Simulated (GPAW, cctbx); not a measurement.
## What do these deviations say about the bonding?

Ba2PF, R-3m (no. 166), a = 4.5167 Å, b = 4.5167 Å, c = 20.3877 Å, α = 90.00°, β = 90.00°, γ = 120.00°.

| atom | mult. | x | y | z |
| --- | --- | --- | --- | --- |
| Ba1 | 6 | 2/3 | 1/3 | 0.0814 |
| P1 | 3 | 1/3 | 2/3 | 1/6 |
| F1 | 3 | 0 | 0 | 0 |

The start was made by putting kin elements into a known structure type; the compound need not exist, or be stable, in this form.

Absolute values of the static structure factors of the conventional cell from DFT (PBE, GPAW) against free spherical atoms, in electrons:

| hkl | d (Å) | free atoms | crystal |
| --- | --- | --- | --- |
| 003 | 6.796 | 4.04 | 5.07 |
| 101 | 3.841 | 16.87 | 17.06 |
| 1 0 -2 | 3.652 | 232.96 | 231.56 |
| 006 | 3.398 | 229.58 | 228.44 |
| 104 | 3.103 | 338.40 | 340.41 |
| 1 0 -5 | 2.823 | 28.76 | 28.51 |
| 107 | 2.336 | 11.99 | 13.45 |
| 009 | 2.265 | 39.85 | 39.65 |
| 110 | 2.258 | 307.98 | 308.08 |
| 113 | 2.143 | 1.15 | 0.24 |

**Question.** Which way does charge move, and which reflections show it best?

Project each element's phase sum on the total phase. At low angle |F| should rise if density moves to atoms that scatter in phase and fall if it moves to atoms that scatter against it.

| hkl | Ba in phase | P in phase | F in phase | change (e) | (%) |
| --- | --- | --- | --- | --- | --- |
| 003 | -0.2 | +3.0 | -3.0 | +1.03 | +25.6 |
| 101 | +0.1 | +3.0 | -3.0 | +0.19 | +1.1 |
| 1 0 -2 | +6.0 | -3.0 | -3.0 | -1.40 | -0.6 |
| 006 | +6.0 | -3.0 | -3.0 | -1.14 | -0.5 |
| 104 | +6.0 | +3.0 | +3.0 | +2.01 | +0.6 |
| 1 0 -5 | +0.4 | +3.0 | -3.0 | -0.25 | -0.9 |
| 107 | +0.5 | -3.0 | +3.0 | +1.46 | +12.2 |
| 009 | +0.7 | +3.0 | -3.0 | -0.20 | -0.5 |

Low-angle reflections that set elements apart and change by more than 0.05 e: 003, 101, 1 0 -2, 006, 1 0 -5, 107 and 009. The real-space density gives Voronoi charges Ba +0.23, P -0.54, F +0.07 e. The signs that these charges predict hold for 003, 101, 1 0 -2 and 006 and fail for 1 0 -5, 107 and 009, so the simple rule can't give the direction here. The reflections see the density near the nuclei and the atoms' change of size and shape; Voronoi cells count what crosses the midplanes.

Wall times of the underlying runs (Ba2PF), on shared hosts:

| program | run | level | atoms | k-mesh | cutoff | hardware | wall time |
| --- | --- | --- | --- | --- | --- | --- | --- |
| GPAW | relaxation | PBE | 4 | 5×5×5 | 900 eV | 4 MPI ranks of Arm Neoverse V1 | 9.2 min |
| GPAW | SCF and density | PBE | 4 | 6×6×6 | 550 eV | 4 MPI ranks of Arm Neoverse V1 | 28 s |
| cctbx | structure factors | – | – | – | – | 1 thread of Arm Neoverse V1 | 0.46 s |

Each time is that of one step. Some steps read the files of earlier runs, which need not all be listed here.
